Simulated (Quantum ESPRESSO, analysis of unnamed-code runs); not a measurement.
# Cost and accuracy of the highest mode of the displaced atoms of H_C in SiC (F-43m) (Quantum ESPRESSO)

How far must the settings be pushed before the highest mode of the displaced atoms of H_C (0) in SiC (F-43m) settles, and what does each step cost?

Plane-wave DFT in Quantum ESPRESSO 7.5 at the zone centre of each supercell, on GBRV ultrasoft potentials unless a row says otherwise, each set-up with its own host cell. After a relaxation a few atoms at the defect (those nearest to its light atom or its centre) are displaced by ±0.015 Å, the others held, and the harmonic modes are solved from the forces. Times come from shared hosts of several kinds and count the displaced-atom runs alone. These are calculated values, not measurements.

In the base set-up the atom that carries the highest mode (H) ends with Si at 1.65, Si at 2.15, Si at 2.62, C at 2.75, Si at 2.75, C at 2.77 and C at 2.88 Å as nearest neighbours. The structures are local minima reached from one kind of start; other sites or distortions can lie lower, and none is compared here.

**1. Size of the cell**

Images of the defect overlap, and the zone centre samples the host's bands coarsely; both fade as cells grow, though unevenly, since the sampling depends on the cell's shape. All at PBE, 45 Ry.

| host atoms (repeat) | highest modes (cm⁻¹) | highest lies on | atoms displaced | wall time × threads | note |
| --- | --- | --- | --- | --- | --- |
| 32 (7.6 Å) | 1504, 772, 744 | H26, share 0.98 | 5 | 6.3 min × 4 | unlike the base (H has Si 1.60, Si 2.48, Si 2.50, Si 2.53 Å) |
| 54 (9.3 Å) | 1205, 795, 616 | H28, share 0.98 | 4 | 10 min × 4 |  |

No other cell keeps the base's structure, so the effect of the cell isn't known, and the base may not be what larger cells hold.

**2. Plane-wave cutoff**

Host cell and all else are run anew at each cutoff; differences of energies settle sooner than total energies. 54 host atoms, PBE.

| cutoff (Ry), host volume an atom (Å³) | highest modes (cm⁻¹) | highest lies on | atoms displaced | wall time × threads | note |
| --- | --- | --- | --- | --- | --- |
| 25 (10.46) | 1174, 798, 612 | H28, share 0.98 | 4 | 4.7 min × 4 |  |
| 31 (10.50) | 1207, 795, 616 | H28, share 0.98 | 4 | 6.7 min × 4 |  |
| 38 (10.49) | 1666, 1118, 838 | H28, share 0.97 | 8 | 18 min × 4 | unlike the base (H has Si 1.59, Si 1.77, C 2.36, C 2.36, Si 2.38, Si 2.38, C 2.38, C 2.38 Å) |
| 45 (10.49) | 1205, 795, 616 | H28, share 0.98 | 4 | 10 min × 4 |  |
| 58 (10.49) | 1212, 794, 617 | H28, share 0.98 | 4 | 31 min × 4 |  |

Against the cutoff it is within about 10 cm⁻¹ of the last value from 31 Ry on. The lowest cutoff compared, 25 Ry, is off by 38 cm⁻¹.

**3. Potentials**

Other sets of potentials, each at the cutoff given and in its own relaxed host cell, with the same functional and 54 host atoms.

| potentials (cutoff in Ry; host volume an atom, Å³) | highest modes (cm⁻¹) | highest lies on | atoms displaced | wall time × threads | note |
| --- | --- | --- | --- | --- | --- |
| PseudoDojo 0.4.1 SR PBE standard (82; 10.50) | 1232, 795, 619 | H28, share 0.98 | 4 | 19 min × 4 |  |
| JTH 2.0 PBE (40; 10.51) | 1673, 1127, 831 | H28, share 0.96 | 8 | 23 min × 4 | unlike the base (H has Si 1.58, Si 1.79, C 2.36, C 2.36, C 2.38, C 2.38, Si 2.38, Si 2.38 Å) |
| GBRV 1.5 (45; 10.49) | 1205, 795, 616 | H28, share 0.98 | 4 | 10 min × 4 |  |

In the highest mode of the displaced atoms the rows differ by 27 cm⁻¹. The cutoffs of the other sets were not varied, so one may be too low; that error, in the host cell too, is part of the difference.

**4. Summary of results**

```
spread over the cutoffs, unmarked rows                     : 38 cm⁻¹
spread over the potentials at these cutoffs, unmarked rows : 27 cm⁻¹
```

In words: No other cell keeps the base's structure, so the effect of the cell isn't known, and the base may not be what larger cells hold. Among the unmarked rows shown, the highest mode of the displaced atoms spans, largest first: the cutoff (38 cm⁻¹) and the potentials with their cutoffs (27 cm⁻¹). Each range rests on a few rows, one of which can set it, so near ranges are not ranked by this. With the marked rows counted, the ranges are: size of the cell 298 cm⁻¹, plane-wave cutoff 492 cm⁻¹ and potentials 468 cm⁻¹; the order can then change. Harmonic modes with the far atoms held. The modes aren't set against the host's spectrum here; a mode inside it is discrete only because the far atoms are held. Rows marked as unlike the base differ from it in neighbours, bond lengths or modes: another site, or the same one much changed. They are left out of the comparisons, so the ranges can understate what a setting does, and which structure lies lower wasn't compared. The number of displaced atoms differs between some rows, which moves the lower modes more than the highest. 2 more set-ups of this series ran and are not shown (cell of 128 atoms, functional lda): failed, did not pass the tests of state used here, repeated a row, stood alone in its kind, or finished and is held back. With them the ranges can be wider and the order can change.

Wall times in the study that this comes from, which may hold more runs than are used here (Quantum ESPRESSO's pw.x), on shared hosts:

| run | level | formula | atoms | k-mesh | cutoff | hardware | runs | wall time |
| --- | --- | --- | --- | --- | --- | --- | --- | --- |
| cell relaxation | PBE | SiC | 2 | 8×8×8 | 340.1 eV to 1115.7 eV | 4 MPI ranks of Arm Neoverse V2 | 5 | 2.3 to 7.3 s each |
| relaxation of atoms | PBE, spin-polarised | Si27HC26 | 54 | – | 340.1 eV to 1115.7 eV | 4 MPI ranks of Arm Neoverse V2 | 5 | 8.3 to 34 min each |
| SCF | PBE, spin-polarised | Si27HC26 | 54 | – | 340.1 eV to 1115.7 eV | 4 MPI ranks of Arm Neoverse V2 | 144 | 11 to 53 s each |
| cell relaxation | PBE | SiC | 2 | 8×8×8 | 489.8 eV to 612.3 eV | 4 MPI ranks of Arm Neoverse V1 | 2 | 4.8 to 5.4 s each |
| relaxation of atoms | PBE, spin-polarised | Si16HC15 | 32 | – | 612.3 eV | 4 MPI ranks of Arm Neoverse V1 | 1 | 4.8 min |
| SCF | PBE, spin-polarised | Si16HC15 | 32 | – | 612.3 eV | 4 MPI ranks of Arm Neoverse V1 | 30 | 11 to 15 s each |
| relaxation of atoms | PBE, spin-polarised | Si27HC26 | 54 | – | 544.2 eV | 4 MPI ranks of Arm Neoverse V1 | 1 | 38 min |
| SCF | PBE, spin-polarised | Si27HC26 | 54 | – | 544.2 eV | 4 MPI ranks of Arm Neoverse V1 | 48 | 26 to 30 s each |
| cell relaxation | PBE | SiC | 2 | 8×8×8 | 789.1 eV | 4 MPI ranks of Arm Neoverse N1 | 1 | 14 s |
| relaxation of atoms | PBE, spin-polarised | Si27HC26 | 54 | – | 789.1 eV | 4 MPI ranks of Arm Neoverse N1 | 1 | 61 min |
| SCF | PBE, spin-polarised | Si27HC26 | 54 | – | 789.1 eV | 4 MPI ranks of Arm Neoverse N1 | 24 | 73 to 82 s each |

[Logs are printed without paths, hosts, clocks, repeated set-up lines and the standing remarks that a program may print on its own settings, such as how far it seeks lower states.]

[Hosts, paths, dates, database ids (printed as entryN), source tags and the programs' standing remarks are cut or masked in the printed files.]
